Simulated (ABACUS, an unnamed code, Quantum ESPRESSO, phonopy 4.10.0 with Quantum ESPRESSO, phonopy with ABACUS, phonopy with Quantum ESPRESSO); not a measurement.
# BaTa (Pm-3m): zone-centre modes from displaced atoms

Wanted: relaxed cell and Γ modes of BaTa (Pm-3m), from more than one program.

Program: Quantum ESPRESSO 7.5. Level of theory: DFT PBEsol, scalar-relativistic, plane waves, PseudoDojo norm-conserving pseudopotentials (first level). Results are calculated unless marked as measured.

The structure was built from a prototype and need not be the compound's stable phase.

### Step 1. The starting structure

Symmetry: Pm-3m, No. 221, cubic system. Conventional cell: a = 4.253 Å, b = 4.253 Å, c = 4.253 Å, α = 90.00°, β = 90.00°, γ = 90.00°. Nearest to Ba lie 8 Ta at 3.68 Å. Nearest to Ta lie 8 Ba at 3.68 Å. Farther neighbours are not listed.

### Step 2. A first look

A cheap run with smearing and empty bands tells whether the crystal has a gap, which sets the smearing width and the k meshes later on.

This step: DFT PBEsol, scalar-relativistic, plane waves, PAW; PAW set soft_1 (unnamed code).

Input file input.yaml:

```yaml
crystal:
  lattice:
    - [4.25339982, 0.0, 0.0]
    - [0.0, 4.25339982, 0.0]
    - [0.0, 0.0, 4.25339982]
  atoms:
    - { symbol: Ba, position: [0.0, 0.0, 0.0] }
    - { symbol: Ta, position: [0.5, 0.5, 0.5] }
kpoints:
  mp_grid: { grid: [4, 4, 4] }
hamiltonian:
  xc: pbesol
  pseudopotentials: { kind: paw, paw: { folder: soft_1 }, xc_functional: pbe }
scf:
  occupations: { method: gaussian, width: 0.1 }
output:
  forces: true
  stress: true
  eigenvalues: true
```

On the command line:

```
$ dft run input.yaml --threads 2 --pin off --max-ram 5120MiB --backend cpu --events-out ev --progress --plain --runs-dir out
```

Numbers of over 12 decimals in the logs are rounded to 6 here.

What it wrote:

```text
Engine: dft, x86_64-unknown-linux-gnu
Pseudopotentials: kind: paw
Pseudopotential: Ba, paw, valence charge 10, recommended cutoff 420 eV (normal), soft_1/Ba.paw
Pseudopotential: Ta, paw, valence charge 13, recommended cutoff 420 eV (normal), soft_1/Ta.paw
Functional definition: PBEsol
  exchange = pbesol_x
  correlation = pbesol_c
Crystal: 2 atoms, lattice volume = 76.950 Å³
Basis set: ecut = 420 eV, 1503 PW (Γ), exchange–correlation on 60×60×60 points (8 copies of the dense FFT grid, shifted against one another)
Bands: 16, of which v1, the nominal top of the filled ones, is band 12 counted from 1 (11 counted from 0)
Symmetry: 48 space group operations
Space group: Pm-3m (ITA 221), of the structure as read, at distance tolerance 4.3e-5 Å
k-points: 10 of 64
Non-local potential: Ba, projectors of the file, l = 0: 3, l = 1: 2, l = 2: 2, l = 3: 2
Non-local potential: Ta, projectors of the file, l = 0: 3, l = 1: 2, l = 2: 2, l = 3: 1
[...]
E_ewald      = -1644.879376
  E_core_change = 0.365150  (= ΣΔE_core)
  E_smearing   = -0.043977  (= −TS)
  E_closure    = -0.000000  (closes the sum)
  Σ components = -15665.952553   (vs F -15665.952553, Δ=0.00e0)
--- Forces (eV/Å), atoms counted from 1 ---
  atom   1  Ba    -0.00000000    -0.00000000     0.00000000
  atom   2  Ta     0.00000000     0.00000000    -0.00000000
  max |Σ_I F_I| component: 4.19e-30 eV/Å
--- Stress (GPa, compression-positive) ---
       -8.413538       0.000000       0.000000
        0.000000      -8.413538       0.000000
        0.000000       0.000000      -8.413538
  P = ⅓ Tr σ = -8.4135 GPa (-84.135 kbar)
--- Band table (eV; the first three rows and the last of 10) ---
  k-point 0: bands = [... 8 lower, 4.2692, 7.2565, 7.2565, 9.1501, 9.1501, 9.1501, 11.9680, 11.9680]
  k-point 1: bands = [... 8 lower, 5.0667, 7.5648, 7.6844, 9.0718, 9.0718, 9.2718, 11.1116, 11.1849]
  k-point 2: bands = [... 8 lower, 6.4664, 7.4993, 8.0200, 9.0353, 9.0353, 9.4071, 9.9006, 10.2203]
  k-point 9: bands = [... 8 lower, 8.4355, 8.4355, 8.4355, 8.6341, 8.6341, 8.6341, 9.1545, 10.1291]
[key lines of the parts left out:]
SCF converged after 8 iterations
Free energy (F): -15665.952553 eV
Fermi energy:    8.606721 eV
```

Wall time 0.69 s (2 threads of AMD EPYC 9R14 (Zen 4), shared host); peak memory 0.38 GiB.

Worked out from the results:

| Quantity | Value |
| --- | --- |
| pressure | -8.414 GPa |
| volume per atom | 38.48 Å³ |
| gap on the k-mesh | 0 eV |

No gap opens on this mesh, so smearing is kept; the start stands at -8.4 GPa.

### Step 3. The level's own cell, Quantum ESPRESSO PBEsol

A level has its own equilibrium cell, which is sought here. Plane waves with PseudoDojo NC potentials: the basis doesn't move with the atoms and converges with the cutoff.

This step: DFT PBEsol, scalar-relativistic, plane waves, PseudoDojo norm-conserving pseudopotentials (Quantum ESPRESSO 7.5).

Input file relax.py:

```python
import os
import numpy as np
from ase.io import read, write
from ase.calculators.espresso import Espresso, EspressoProfile
from ase.constraints import FixSymmetry
from ase.optimize import BFGS
from ase.filters import FrechetCellFilter

def calculator(label):
    return Espresso(profile=EspressoProfile(command='mpirun -n 2 pw.x -nk 2', pseudo_dir=os.path.abspath('pseudo')), directory=label,
                    pseudopotentials={'Ba': 'Ba.upf', 'Ta': 'Ta.upf'}, kpts=(10, 10, 10),
                    input_data=dict(ecutwfc=60.0, ecutrho=240.0, occupations='smearing', smearing='fd', degauss=0.00735, conv_thr=1e-10,
                                    mixing_beta=0.7, electron_maxstep=200, tprnfor=True, tstress=True))

atoms = read('POSCAR')
atoms.set_constraint(FixSymmetry(atoms, symprec=1e-3))
atoms.calc = calculator('relax')
opt = BFGS(FrechetCellFilter(atoms), trajectory='relax.traj')
if not opt.run(fmax=0.002, steps=80):
    raise RuntimeError('relaxation not converged')
print('cell', atoms.cell.cellpar().round(4), 'volume per atom', round(atoms.get_volume() / len(atoms), 4))
```

Input file POSCAR:

```
Ba Ta
 1.0000000000000000
     4.2533998200000003    0.0000000000000000    0.0000000000000000
     0.0000000000000000    4.2533998200000003    0.0000000000000000
     0.0000000000000000    0.0000000000000000    4.2533998200000003
 Ba  Ta 
   1   1
Direct
  0.0000000000000000  0.0000000000000000  0.0000000000000000
  0.5000000000000000  0.5000000000000000  0.5000000000000000
```

On the command line:

```
$ python relax.py
```

What it wrote:

```text
[clock times left out]
Step          Energy          fmax
BFGS:    0    -2531.267618        1.932268
BFGS:    1    -2531.422370        1.803902
BFGS:    2    -2532.113785        0.312303
BFGS:    3    -2532.123573        0.168834
BFGS:    4    -2532.127075        0.009257
BFGS:    5    -2532.127084        0.000289
cell [ 3.7432  3.7432  3.7432 90.     90.     90.    ] volume per atom 26.2243
```

Step by step:

```tsv
step	energy less that of the first step (eV)	volume (Å³)
1	0.0000	76.95
2	-0.1548	73.83
3	-0.8462	54.69
4	-0.8560	51.36
5	-0.8595	52.51
6	-0.8595	52.45
```

```tsv
conventional cell, symmetrised	before	after	change
a (Å)	4.253	3.743	-12.0 %
b (Å)	4.253	3.743	-12.0 %
c (Å)	4.253	3.743	-12.0 %
volume (Å³/atom)	38.48	26.22	-31.8 %
```

Final coordinates:

```
CELL_PARAMETERS angstrom
3.74321 0.00000 0.00000
0.00000 3.74321 0.00000
0.00000 0.00000 3.74321
ATOMIC_POSITIONS crystal
Ba 0.00000 0.00000 0.00000
Ta 0.50000 0.50000 0.50000
```

Worked out from the results:

```
volume per atom : 26.22 Å³
```

The cutoff is raised for this step, since the stress converges more slowly than the forces and a low one would shrink the cell.

### Step 4. Displaced cells, Quantum ESPRESSO PBEsol (own cell)

At the zone centre all cells move alike, so single atoms of the unit cell are moved, by 0.02 Å along the few directions that symmetry leaves unlike.

Input file forces.py:

```python
import os
import numpy as np
from ase.io import read, write
from ase.calculators.espresso import Espresso, EspressoProfile
from glob import glob

def calculator(label):
    return Espresso(profile=EspressoProfile(command='mpirun -n 2 pw.x -nk 2', pseudo_dir=os.path.abspath('pseudo')), directory=label,
                    pseudopotentials={'Ba': 'Ba.upf', 'Ta': 'Ta.upf'}, kpts=(10, 10, 10),
                    input_data=dict(ecutwfc=50.0, ecutrho=200.0, occupations='smearing', smearing='fd', degauss=0.00735, conv_thr=1e-10,
                                    mixing_beta=0.7, electron_maxstep=200, tprnfor=True, tstress=False))

forces = []
for name in sorted(glob('POSCAR-*')):
    atoms = read(name, format='vasp')
    atoms.calc = calculator(name.replace('POSCAR', 'disp'))
    forces.append(atoms.get_forces())
    print(name, 'energy', round(atoms.get_potential_energy(), 6), 'eV  largest force', round(float(abs(forces[-1]).max()), 5), 'eV/A', flush=True)
np.save('forces.npy', np.array(forces))
```

Input file POSCAR:

```
Ba Ta
 1.0000000000000000
     3.7432135000000009    0.0000000000000000    0.0000000000000000
     0.0000000000000000    3.7432135000000009    0.0000000000000000
     0.0000000000000000    0.0000000000000000    3.7432135000000009
 Ba  Ta 
   1   1
Direct
  0.0000000000000000  0.0000000000000000  0.0000000000000000
  0.5000000000000000  0.5000000000000000  0.5000000000000000
```

Input file displace.py:

```python
import phonopy
from phonopy.interface.calculator import read_crystal_structure, write_supercells_with_displacements

cell, info = read_crystal_structure('POSCAR', interface_mode='vasp')
ph = phonopy.Phonopy(cell, supercell_matrix=[1, 1, 1], primitive_matrix='P')
ph.generate_displacements(distance=0.02)
write_supercells_with_displacements('vasp', ph.supercell, ph.supercells_with_displacements)
ph.save('phonopy_disp.yaml')
print(len(ph.supercells_with_displacements), 'displaced supercells of', len(ph.supercell), 'atoms')
```

On the command line:

```
$ python displace.py
$ python forces.py
```

What it wrote:

```text
POSCAR-001 energy -2532.12145 eV  largest force 0.09795 eV/A
POSCAR-002 energy -2532.12145 eV  largest force 0.09795 eV/A
```

The largest force component is 0.098 eV/Å.

### Step 5. Force constants by phonopy, Quantum ESPRESSO PBEsol (own cell)

Forces over shifts give the constants, symmetry fills in the rest, and the drift of the forces is removed so that the acoustic modes vanish at Γ.

Input file phonons.py:

```python
import numpy as np
import phonopy

ph = phonopy.load('phonopy_disp.yaml', produce_fc=False, is_nac=False)
f = np.load('forces.npy')
ph.forces = f - f.mean(axis=1, keepdims=True)
ph.produce_force_constants()
ph.symmetrize_force_constants()
ph.run_qpoints([[0, 0, 0]])
print('THz', np.round(ph.qpoints.frequencies[0], 3))
ph.set_irreps([0, 0, 0], degeneracy_tolerance=0.05)
ph.show_irreps()
```

On the command line:

```
$ python phonons.py
```

What it wrote:

```text
THz [-0.    -0.    -0.     3.916  3.916  3.916]

-------------------------------
  Irreducible representations
-------------------------------
q-point: [0. 0. 0.]
Point group: m-3m
Point group at q-point: m-3m

Original rotation matrices:

     1         2         3         4         5         6
 --------  --------  --------  --------  --------  --------
  1  0  0  -1  0  0   0 -1  0   0  1  0  -1  0  0   1  0  0
  0  1  0   0 -1  0   1  0  0  -1  0  0   0 -1  0   0  1  0
  0  0  1   0  0 -1   0  0  1   0  0 -1   0  0  1   0  0 -1

     7         8         9        10        11        12
 --------  --------  --------  --------  --------  --------
  0  1  0   0 -1  0   1  0  0  -1  0  0   0 -1  0   0  1  0
 -1  0  0   1  0  0   0 -1  0   0  1  0  -1  0  0   1  0  0
  0  0  1   0  0 -1   0  0 -1   0  0  1   0  0 -1   0  0  1

    13        14        15        16        17        18
 --------  --------  --------  --------  --------  --------
 -1  0  0   1  0  0   0  1  0   0 -1  0   0  0  1   0  0 -1
  0  1  0   0 -1  0   1  0  0  -1  0  0   1  0  0  -1  0  0
  0  0 -1   0  0  1   0  0 -1   0  0  1   0  1  0   0 -1  0

    19        20        21        22        23        24
 --------  --------  --------  --------  --------  --------
  0  0  1   0  0 -1   0  0  1   0  0 -1   0  0  1   0  0 -1
  0 -1  0   0  1  0  -1  0  0   1  0  0   0  1  0   0 -1  0
  1  0  0  -1  0  0   0 -1  0   0  1  0  -1  0  0   1  0  0

    25        26        27        28        29        30
 --------  --------  --------  --------  --------  --------
  0  0 -1   0  0  1   0  0 -1   0  0  1   0  0 -1   0  0  1
  1  0  0  -1  0  0   0 -1  0   0  1  0  -1  0  0   1  0  0
  0 -1  0   0  1  0  -1  0  0   1  0  0   0  1  0   0 -1  0

    31        32        33        34        35        36
 --------  --------  --------  --------  --------  --------
  0  0 -1   0  0  1   0  1  0   0 -1  0   1  0  0  -1  0  0
[...]
37        38        39        40        41        42
 --------  --------  --------  --------  --------  --------
[...]
43        44        45        46        47        48
 --------  --------  --------  --------  --------  --------
[...]
Transformation matrix:

 1.000  0.000  0.000
 0.000  1.000  0.000
 0.000  0.000  1.000

Rotation matrices after transformation matrix:

     E         i        C4        S4       C4^2       sgh
 --------  --------  --------  --------  --------  --------
[...]
C4        S4       C4^2       sgh       C2        sgd
 --------  --------  --------  --------  --------  --------
[...]
C4^2       sgh       C2        sgd       C3        S6
 --------  --------  --------  --------  --------  --------
[...]
C2        sgd       C3        S6        C4        S4
 --------  --------  --------  --------  --------  --------
[...]
C3        S6        C2        sgd       C3        S6
 --------  --------  --------  --------  --------  --------
[...]
C4        S4        C3        S6        C4        S4
 --------  --------  --------  --------  --------  --------
[...]
0  1  0   0 -1  0   0  0  1   0  0 -1   0  0  1   0  0 -1
  1  0  0  -1  0  0   1  0  0  -1  0  0   0 -1  0   0  1  0

    C3        S6        C2        sgd       C3        S6
 --------  --------  --------  --------  --------  --------
  0 -1  0   0  1  0  -1  0  0   1  0  0   0 -1  0   0  1  0
  0  0  1   0  0 -1   0  0  1   0  0 -1   0  0 -1   0  0  1
 -1  0  0   1  0  0   0  1  0   0 -1  0   1  0  0  -1  0  0

    C2        sgd       C3        S6        C4        S4
 --------  --------  --------  --------  --------  --------
 -1  0  0   1  0  0   0  1  0   0 -1  0   1  0  0  -1  0  0
  0  0 -1   0  0  1   0  0 -1   0  0  1   0  0 -1   0  0  1
  0 -1  0   0  1  0  -1  0  0   1  0  0   0  1  0   0 -1  0

Character table:

  1 (  -0.000): T1u
    ( 3,   0.0) ( 3, 180.0) ( 1,   0.0) ( 1, 180.0) ( 1, 180.0) ( 1,   0.0)
    ( 1,   0.0) ( 1, 180.0) ( 1, 180.0) ( 1,   0.0) ( 1, 180.0) ( 1,   0.0)
    ( 1, 180.0) ( 1,   0.0) ( 1, 180.0) ( 1,   0.0) ( 0,   0.0) ( 0,   0.0)
    ( 1, 180.0) ( 1,   0.0) ( 0,   0.0) ( 0,   0.0) ( 1,   0.0) ( 1, 180.0)
    ( 0,   0.0) ( 0,   0.0) ( 1, 180.0) ( 1,   0.0) ( 0,   0.0) ( 0,   0.0)
    ( 1,   0.0) ( 1, 180.0) ( 0,   0.0) ( 0,   0.0) ( 1,   0.0) ( 1, 180.0)
    ( 0,   0.0) ( 0,   0.0) ( 1, 180.0) ( 1,   0.0) ( 0,   0.0) ( 0,   0.0)
    ( 1, 180.0) ( 1,   0.0) ( 0,   0.0) ( 0,   0.0) ( 1,   0.0) ( 1, 180.0)

  4 (   3.916): T1u
    ( 3,   0.0) ( 3, 180.0) ( 1,   0.0) ( 1, 180.0) ( 1, 180.0) ( 1,   0.0)
    ( 1,   0.0) ( 1, 180.0) ( 1, 180.0) ( 1,   0.0) ( 1, 180.0) ( 1,   0.0)
    ( 1, 180.0) ( 1,   0.0) ( 1, 180.0) ( 1,   0.0) ( 0,   0.0) ( 0,   0.0)
    ( 1, 180.0) ( 1,   0.0) ( 0,   0.0) ( 0,   0.0) ( 1,   0.0) ( 1, 180.0)
    ( 0,   0.0) ( 0,   0.0) ( 1, 180.0) ( 1,   0.0) ( 0,   0.0) ( 0,   0.0)
    ( 1,   0.0) ( 1, 180.0) ( 0,   0.0) ( 0,   0.0) ( 1,   0.0) ( 1, 180.0)
    ( 0,   0.0) ( 0,   0.0) ( 1, 180.0) ( 1,   0.0) ( 0,   0.0) ( 0,   0.0)
    ( 1, 180.0) ( 1,   0.0) ( 0,   0.0) ( 0,   0.0) ( 1,   0.0) ( 1, 180.0)
```

Numbers from this step:

* highest optical zone-centre mode (no LO-TO term): 130.6 cm⁻¹
* lowest optical zone-centre mode: 130.6 cm⁻¹

No LO-TO term; unit eigenvectors of the mass-weighted matrix. The modes at Γ (shares of kinetic energy by element, %):

```tsv
mode	frequency (cm⁻¹)	symmetry	Ba %	Ta %
1	0.0	T1u	43	57
2	0.0	T1u	43	57
3	0.0	T1u	43	57
4	130.6	T1u	57	43
5	130.6	T1u	57	43
6	130.6	T1u	57	43
```

Displacements in mode 5 (130.6 cm⁻¹), the largest set to 1:
```
Ba1  0.00  0.00  1.00
Ta2  0.00  0.00 -0.76
```

The lowest optical mode at Γ lies at 131 cm⁻¹.

### Step 6. Forces on displaced atoms, ABACUS PBEsol

Plane waves with PseudoDojo NC potentials: the basis doesn't move with the atoms and converges with the cutoff.

This step: DFT PBEsol, scalar-relativistic, plane waves, PseudoDojo norm-conserving pseudopotentials (ABACUS 3.10.1).

Input file forces.py:

```python
import os
import numpy as np
from ase.io import read, write
import re
import subprocess
from ase.calculators.calculator import Calculator, all_changes
from ase.data import atomic_masses, atomic_numbers
from ase.units import Bohr, GPa
from glob import glob

INPUT = """INPUT_PARAMETERS
calculation scf
basis_type pw
dft_functional pbesol
ecutwfc 50.0
pseudo_dir ../pseudo
smearing_method fd
smearing_sigma 0.00735
scf_thr 1e-10
scf_nmax 200
mixing_type broyden
mixing_beta 0.5
symmetry 1
cal_force 1
cal_stress 0
"""
KPT = "K_POINTS\n0\nGamma\n12 12 12 0 0 0\n"


class Abacus(Calculator):
    implemented_properties = ['energy', 'free_energy', 'forces', 'stress']

    def calculate(self, atoms=None, properties=None, system_changes=all_changes):
        super().calculate(atoms, properties, system_changes)
        a, d = self.atoms, self.directory
        elements = list(dict.fromkeys(a.symbols))
        stru = 'ATOMIC_SPECIES\n' + ''.join(f'{e} {atomic_masses[atomic_numbers[e]]:.4f} {e}.upf\n' for e in elements)
        stru += f'\nLATTICE_CONSTANT\n{1 / Bohr:.10f}\n\nLATTICE_VECTORS\n' + ''.join('%.10f %.10f %.10f\n' % tuple(v) for v in a.cell)
        stru += '\nATOMIC_POSITIONS\nDirect\n'
        for e in elements:
            x = a.get_scaled_positions(wrap=False)[a.symbols == e]
            stru += f'\n{e}\n0.0\n{len(x)}\n' + ''.join('%.10f %.10f %.10f 1 1 1\n' % tuple(v) for v in x)
        os.makedirs(d, exist_ok=True)
        for name, text in (('INPUT', INPUT), ('KPT', KPT), ('STRU', stru)):
            open(f'{d}/{name}', 'w').write(text)
        subprocess.run('abacus > abacus.out', shell=True, cwd=d, check=True)
        log = open(f'{d}/OUT.ABACUS/running_scf.log').read()
        if 'convergence has not been achieved' in log:
            raise RuntimeError('SCF not converged')
        rows = lambda head, n, k: np.array([l.split()[-3:] for l in log.split(head)[-1].split('\n') if len(l.split()) == k and re.search(r'\d\.\d', l)][:n], float)
        self.results['energy'] = self.results['free_energy'] = float(re.findall(r'!FINAL_ETOT_IS\s+(\S+)', log)[-1])
        self.results['forces'] = rows('TOTAL-FORCE (eV/Angstrom)', len(a), 4)
        if 'TOTAL-STRESS' in log:
            self.results['stress'] = -rows('TOTAL-STRESS (KBAR)', 3, 3).flat[[0, 4, 8, 5, 2, 1]] * 0.1 * GPa


def calculator(label):
    return Abacus(directory=label)

forces = []
for name in sorted(glob('POSCAR-*')):
    atoms = read(name, format='vasp')
    atoms.calc = calculator(name.replace('POSCAR', 'disp'))
    forces.append(atoms.get_forces())
    print(name, 'energy', round(atoms.get_potential_energy(), 6), 'eV  largest force', round(float(abs(forces[-1]).max()), 5), 'eV/A', flush=True)
np.save('forces.npy', np.array(forces))
```

POSCAR is that of step 4.

displace.py is that of step 4.

On the command line:

```
$ python displace.py
$ OMP_NUM_THREADS=2 python forces.py
```

What it wrote:

```text
Info: Local MPI proc number: 1,OpenMP thread number: 2,Total thread number: 2,Local thread limit: 96
POSCAR-001 energy -2532.121774 eV  largest force 0.09782 eV/A
Info: Local MPI proc number: 1,OpenMP thread number: 2,Total thread number: 2,Local thread limit: 96
POSCAR-002 energy -2532.121774 eV  largest force 0.09778 eV/A
```

Numbers from this step:

* net force left over, by displaced cell: 0, 0 eV/Å

The largest force component is 0.098 eV/Å.

(Part 1 of 2 ends here.)

[Host names and launcher messages were left out of these logs when they were recorded.]

[Logs are printed without paths, hosts, clocks, repeated set-up lines and the standing remarks that a program may print on its own settings, such as how far it seeks lower states.]

[Hosts, paths, dates, database ids (printed as entryN), source tags and the programs' standing remarks are cut or masked in the printed files.]
